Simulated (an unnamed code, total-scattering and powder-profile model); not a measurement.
## The PDF of Mg2CrCu2

Space group Immm (no. 71), a = 4.1353 Å, b = 5.1244 Å, c = 7.5440 Å.

```
site  atom    x       y       z
  4h    Cu  1/2  0.2694       0
  2a    Cr    0       0       0
  4j    Mg    0     1/2  0.1986
```

The structure is made up (other elements in a known structure type) and was relaxed with DFT (PBEsol) in that symmetry; it need not be stable.

G(r) = 4πr[ρ(r) − ρ₀] is calculated in real space: each pair gives a Gaussian of variance (Ui + Uj)(1 − δ₂/r² + Qbroad²r²) and weight bi bj/⟨b⟩², damped by exp(−(Qdamp r)²/2) and cut at Qmax. Settings: neutron weights, Uiso Cu 0.0039, Cr 0.0039, Mg 0.0049 Å², Qmax 25 Å⁻¹, Qdamp 0.02 Å⁻¹, Qbroad 0.017 Å⁻¹, δ₂ 2.5 Å², r up to 22.0 Å, spherical particle of diameter 20 Å.

Predict G(r) up to 22 Å.

| maximum (Å) | G (Å⁻²) | heaviest pairs near it |
| --- | --- | --- |
| 2.78 | 5.0 | Cu–Mg 2.660 to 2.813 Å, 6 per Cu on average; Cu–Cr 2.486 Å, 2 per Cu on average; Cu–Cu 2.761 Å, 1 per Cu on average |
| 3.38 | -0.7 | Mg–Mg 3.383 Å, 4 per Mg on average |

Weights bi bj/⟨b⟩² an atom pair: Cu–Cu 1.67, Cu–Cr 0.79, Cu–Mg 1.17, Cr–Cr 0.37, Cr–Mg 0.55, Mg–Mg 0.81.

Further pairs under 3.3 Å, not among the heaviest above: Cu–Cu 2.363 Å, 1 per Cu; Cr–Mg 2.968 Å, 4 per Cr; Mg–Mg 2.996 Å, 1 per Mg; Cr–Mg 3.073 Å, 4 per Cr.

Maxima of clear prominence from the shortest distance on, r in Å (G in Å⁻²): 2.78 (5.0), 3.38 (-0.7), 4.30 (1.7), 5.00 (5.7), 5.70 (-1.1), 6.00 (-0.2), 6.52 (3.1), 6.83 (2.7), 7.63 (1.9), 8.79 (2.2), 9.38 (0.2), 9.98 (0.6), 10.60 (1.1), 11.13 (1.1), 11.75 (0.5), 12.66 (0.7), 13.46 (0.8), 15.14 (0.4).

Measured cost: 4.7 min on 4 threads of Arm Neoverse N1, shared host (unnamed code, cell relaxation, PBEsol, spin-polarised, Mg2CrCu2, 5 atoms, k-mesh 9×9×9, cutoff 420 eV).

[Logs are printed without paths, hosts, clocks, repeated set-up lines and the standing remarks that a program may print on its own settings, such as how far it seeks lower states.]

[A formula made up here can match a known compound.]
